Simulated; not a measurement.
# The 1T-NiCl2 monolayer between two gates, part 2 of 2

How does the 1T-NiCl2 monolayer take up charge from its gate?

Plane-wave DFT, PBE-D3(BJ), built-in PAW.

So far. Step 8 (Gated layer, added electrons 6×10¹³ per cm²): Against the uncharged case this takes +3.43 V.

## (9) Gated layer, added electrons -6×10¹³ per cm²

Input file input.yaml:

```yaml
crystal:
  lattice:
    - [3.4522872836, 0.0, 0.0]
    - [-1.7261436418, 2.9897684888, 0.0]
    - [0.0, 0.0, 34.4332998469]
  atoms:
    - { symbol: Cl, position: [0.6666666667, 0.3333333333, 0.4617623077], spin: 0.21 }
    - { symbol: Ni, position: [0.0, 0.0, 0.5], spin: 1.47 }
    - { symbol: Cl, position: [0.3333333333, 0.6666666667, 0.5382376923], spin: 0.21 }
  periodic: [true, true, false]
  symmetry: { detect: true }
magnetization:
  spin_polarized: true
total_charge: 0.06193
kpoints:
  mp_grid: { grid: [48, 48, 1] }
  band_path:
    path: [[0, 0, 0], [0.5, 0, 0], [0.33333333, 0.33333333, 0], [0, 0, 0]]
    npoints: 16
hamiltonian:
  xc: pbe
  dispersion: d3bj
scf:
  occupations: { method: fermi_dirac, width: 0.02585 }
  convergence: { dr2_threshold: 1.0e-10 }
output:
  forces: true
  eigenvalues: true
  dos: { projected: true, e_range: [-3, 3], de: 0.01 }
  write_potential: true
  write_density: true
  volumetric_format: npy
  elf: true
external_charges:
  - { charge: 0, barrier: 10, axis: 3, height: 23.033, sigma: 0.25 }
  - { charge: -0.030965, axis: 3, height: 24.533, sigma: 0.5 }
  - { charge: 0, barrier: 10, axis: 3, height: 11.4, sigma: 0.25 }
  - { charge: -0.030965, axis: 3, height: 9.9, sigma: 0.5 }
```

Run with:

```console
$ dft run input.yaml --threads 8 --pin off --max-ram 12288MiB --backend cpu --events-out ev --progress --plain --runs-dir out
```

Elapsed: 64 s, on 8 threads of Arm Neoverse V2, shared host; peak memory 2.7 GiB; 7.7 min of CPU time.

The density of states has structure finer than the step of the table below, so its rows give means over 0.1 eV, whole bins alone (the curve runs from -3 to 1.99 eV). Peaks (eV: height): total -2.95: 11.1, -1.54: 13.1, -1.21: 9.33, -0.76: 10.4, -0.53: 16.2, -0.31: 10.3, 1.53: 13.7; up -1.62: 4.91, -1.54: 7.94, -1.21: 9.33, -1.12: 6.72, -1.06: 5.53, -0.52: 5.29, -0.29: 6.56; down -2.95: 9.83, -0.76: 10.4, -0.70: 6.07, -0.53: 11.7, -0.49: 10.0, 1.29: 7.21, 1.53: 13.7.

Table of density of states by energy, zero at the Fermi level; means over each step; values in states/eV a cell:

| energy (eV) | total | up | down |
| --- | --- | --- | --- |
| -2.9 | 6.86 | 1.41 | 5.45 |
| -2.8 | 4.28 | 2.12 | 2.16 |
| -2.7 | 4.38 | 2.61 | 1.77 |
| -2.6 | 3.68 | 1.40 | 2.28 |
| -2.5 | 3.60 | 1.10 | 2.49 |
| -2.4 | 2.92 | 0.945 | 1.98 |
| -2.3 | 2.48 | 0.834 | 1.65 |
| -2.2 | 2.18 | 0.753 | 1.43 |
| -2.1 | 1.96 | 0.695 | 1.26 |
| -2.0 | 1.87 | 0.741 | 1.13 |
| -1.9 | 2.04 | 1.01 | 1.04 |
| -1.8 | 3.19 | 2.22 | 0.974 |
| -1.7 | 3.41 | 2.25 | 1.16 |
| -1.6 | 6.17 | 4.29 | 1.88 |
| -1.5 | 5.94 | 5.01 | 0.931 |
| -1.4 | 3.14 | 2.95 | 0.192 |
| -1.3 | 3.94 | 3.84 | 0.108 |
| -1.2 | 6.38 | 6.38 | 0 |
| -1.1 | 4.30 | 4.30 | 0 |
| -1.0 | 0.405 | 0.405 | 0 |
| -0.9 | 0 | 0 | 0 |
| -0.8 | 4.77 | 0 | 4.77 |
| -0.7 | 5.17 | 0 | 5.17 |
| -0.6 | 2.48 | 0.957 | 1.52 |
| -0.5 | 13.0 | 4.33 | 8.70 |
| -0.4 | 8.73 | 2.73 | 6.01 |
| -0.3 | 6.82 | 4.58 | 2.24 |
| -0.2 | 3.70 | 3.70 | 0 |
| -0.1 | 2.80 | 2.80 | 0 |
| 0.0 | 0.679 | 0.679 | 0 |
| 0.1 | 0.242 | 0.242 | 0 |
| 0.2 | 0 | 0 | 0 |
| 0.3 | 0 | 0 | 0 |
| 0.4 | 0 | 0 | 0 |
| 0.5 | 0 | 0 | 0 |
| 0.6 | 0 | 0 | 0 |
| 0.7 | 0 | 0 | 0 |
| 0.8 | 0 | 0 | 0 |
| 0.9 | 0 | 0 | 0 |
| 1.0 | 0 | 0 | 0 |
| 1.1 | 0 | 0 | 0 |
| 1.2 | 1.30 | 0 | 1.30 |
| 1.3 | 5.19 | 0 | 5.19 |
| 1.4 | 3.19 | 0 | 3.19 |
| 1.5 | 7.59 | 0 | 7.59 |
| 1.6 | 2.73 | 0 | 2.73 |
| 1.7 | 0 | 0 | 0 |

Against the uncharged case this takes -3.45 V.

## (10) The series together

This step: plane-wave DFT, PBE-D3(BJ), built-in PAW; charging by gates.

The potential behind each gate is read from every run and counted from the uncharged case.

Voltage on the gate against the layer's Fermi level, from the uncharged case, mean of the two gates. Table of gate voltage by added electrons:

| added electrons (10¹³ per cm²) | gate voltage (V) |
| --- | --- |
| -6.00 | -3.45 |
| -2.00 | -1.52 |
| -0.50 | -0.774 |
| 0.00 | 0 |
| 0.50 | 0.774 |
| 2.00 | 1.52 |
| 6.00 | 3.43 |

Charge step over voltage step between neighbouring densities. Total capacitance against added electrons:

```
added electrons (10¹³ per cm²)  total capacitance (µF/cm²)
                         -4.00                        3.32
                         -1.25                        3.22
                         -0.25                        1.04
                          0.25                        1.04
                          1.25                        3.23
                          4.00                        3.35
```

Table of total moment by added electrons:

```csv
added electrons (1e13 /cm²),total moment (μB)
-6.00,1.94
-2.00,1.98
-0.50,1.99
0.00,2
0.50,1.99
2.00,1.98
6.00,1.94
```

By hand: 10¹³ electrons per cm² are 0.001 e/Å², which by Gauss's law end a field of 0.181 V/Å. At 6×10¹³ holes per cm², shared by two gates, the field towards a gate is 0.543 V/Å, which over the 6 Å from the outer atoms would drop 3.26 V; the run needs 3.45 V.

## (11) The same run with other settings

This step: plane-wave DFT, PBE-D3(BJ), built-in PAW.

A run with a changed input: it repeats the earlier run at 0.5 × 10¹³ added electrons per cm² with scf.mixing.algorithm to anderson, scf.mixing.beta to 0.9 and scf.mixing.ndim to 2.

input.yaml, the sections that differ from step 9:

```yaml
total_charge: -0.00516
kpoints:
  mp_grid: { grid: [48, 48, 1] }
scf:
  occupations: { method: fermi_dirac, width: 0.02585 }
  convergence: { dr2_threshold: 1.0e-10 }
  mixing: { algorithm: anderson, beta: 0.9, ndim: 2 }
output:
  forces: true
  eigenvalues: true
  write_potential: true
  write_density: true
  volumetric_format: npy
external_charges:
  - { charge: 0, barrier: 10, axis: 3, height: 23.033, sigma: 0.25 }
  - { charge: 0.00258, axis: 3, height: 24.533, sigma: 0.5 }
  - { charge: 0, barrier: 10, axis: 3, height: 11.4, sigma: 0.25 }
  - { charge: 0.00258, axis: 3, height: 9.9, sigma: 0.5 }
# crystal, magnetization, hamiltonian: as in step 9
```

It took 2 min on 8 threads; peak memory 2.7 GiB; 16 min of CPU time.

This step gave:

| Quantity | Value |
| --- | --- |
| energy at zero smearing | -8001.1986 eV |
| total moment | 1.995 μB |
| site moments | 0.2094, 1.472, 0.2094 μB |
| potential beyond the upper barrier and gate, less the barrier, from the Fermi level | 5.209 eV |

| quantity | this run | earlier run | difference |
| --- | --- | --- | --- |
| total moment (μB) | 1.995 | 1.995 | -5.3e-15 |
| potential beyond the upper barrier and gate, less the barrier, from the Fermi level (eV) | 5.209 | 5.209 | 0 |

Nothing in the table moves by 0.01 in its unit. The run took 44 SCF cycles against 13.

## (12) Varying the input

Another changed input: it repeats the earlier run at 0.5 × 10¹³ added electrons per cm² with scf.n_extra_bands to 4, scf.occupations.method from fermi_dirac to methfessel_paxton and scf.occupations.width from 0.02585 to 0.2.

Changes to input.yaml since step 11:

```diff
@@ -20,5 +20,5 @@
 scf:
-  occupations: { method: fermi_dirac, width: 0.02585 }
+  occupations: { method: methfessel_paxton, width: 0.2 }
   convergence: { dr2_threshold: 1.0e-10 }
-  mixing: { algorithm: anderson, beta: 0.9, ndim: 2 }
+  n_extra_bands: 4
 output:
```

The job ended after 57 s (8 threads; peak memory 2.7 GiB; 7.5 min of CPU time).

```csv
quantity,this run,earlier run,difference
total moment (μB),1.995,1.995,-1.6e-12
"potential beyond the upper barrier and gate, less the barrier, from the Fermi level (eV)",5.212,5.209,0.0028
```

Nothing in the table moves by 0.01 in its unit. The run took 15 SCF cycles against 13.

The change did no harm here.

## (13) Outcome

* gap with uncharged gates: 1.17 eV
* gate voltage at 6×10¹³ holes per cm²: -3.45 V
* gate voltage at 6×10¹³ electrons per cm²: +3.43 V
* total capacitance near 4×10¹³ holes per cm²: 3.32 µF/cm²

**Reading.** Putting 6×10¹³ holes per cm² on the layer takes -3.45 V on the gates; how far the Fermi level moves against the bands is taken for single layers without spin and with an even electron count alone. Between the first holes and the first electrons the voltage runs over 1.55 V: the drop across the plates for that charge, plus the way of the Fermi level through the region of the 1.17 eV gap. The zero of the voltage lies where the smearing puts the uncharged Fermi level. Plates 6 Å apart on both sides would give 2.95 µF/cm² in vacuum; the computed total runs from 1.0 to 3.35 µF/cm². A value over that of the plates means that the screening charge has its centre outside the outer atoms; a low density of states works the other way. The moment changes from 1.94 to 1.94 μB over the range of doping. Few carriers sample few k-points, so the slopes at the lowest densities depend on the mesh and on the temperature. The gates are charged sheets behind model barriers, not atoms. The magnetic order is the one reached from the typed start; other orders were not compared.

[Logs are printed without paths, hosts, clocks, repeated set-up lines and the standing remarks that a program may print on its own settings, such as how far it seeks lower states.]

[Hosts, paths, dates, database ids (printed as entryN), source tags and the programs' standing remarks are cut or masked in the printed files.]

[Maps of the electrostatic potential energy from the program leave out the sawtooth potential of an applied field or a dipole correction, so their vacuum need not be flat; planar profiles and work functions include it.]

[The density of states shown here was stored with 400 of the rows of the run's finer table, so its peaks can read low, often by over a quarter, or be missed, and its means over a window can be off by a tenth or more.]
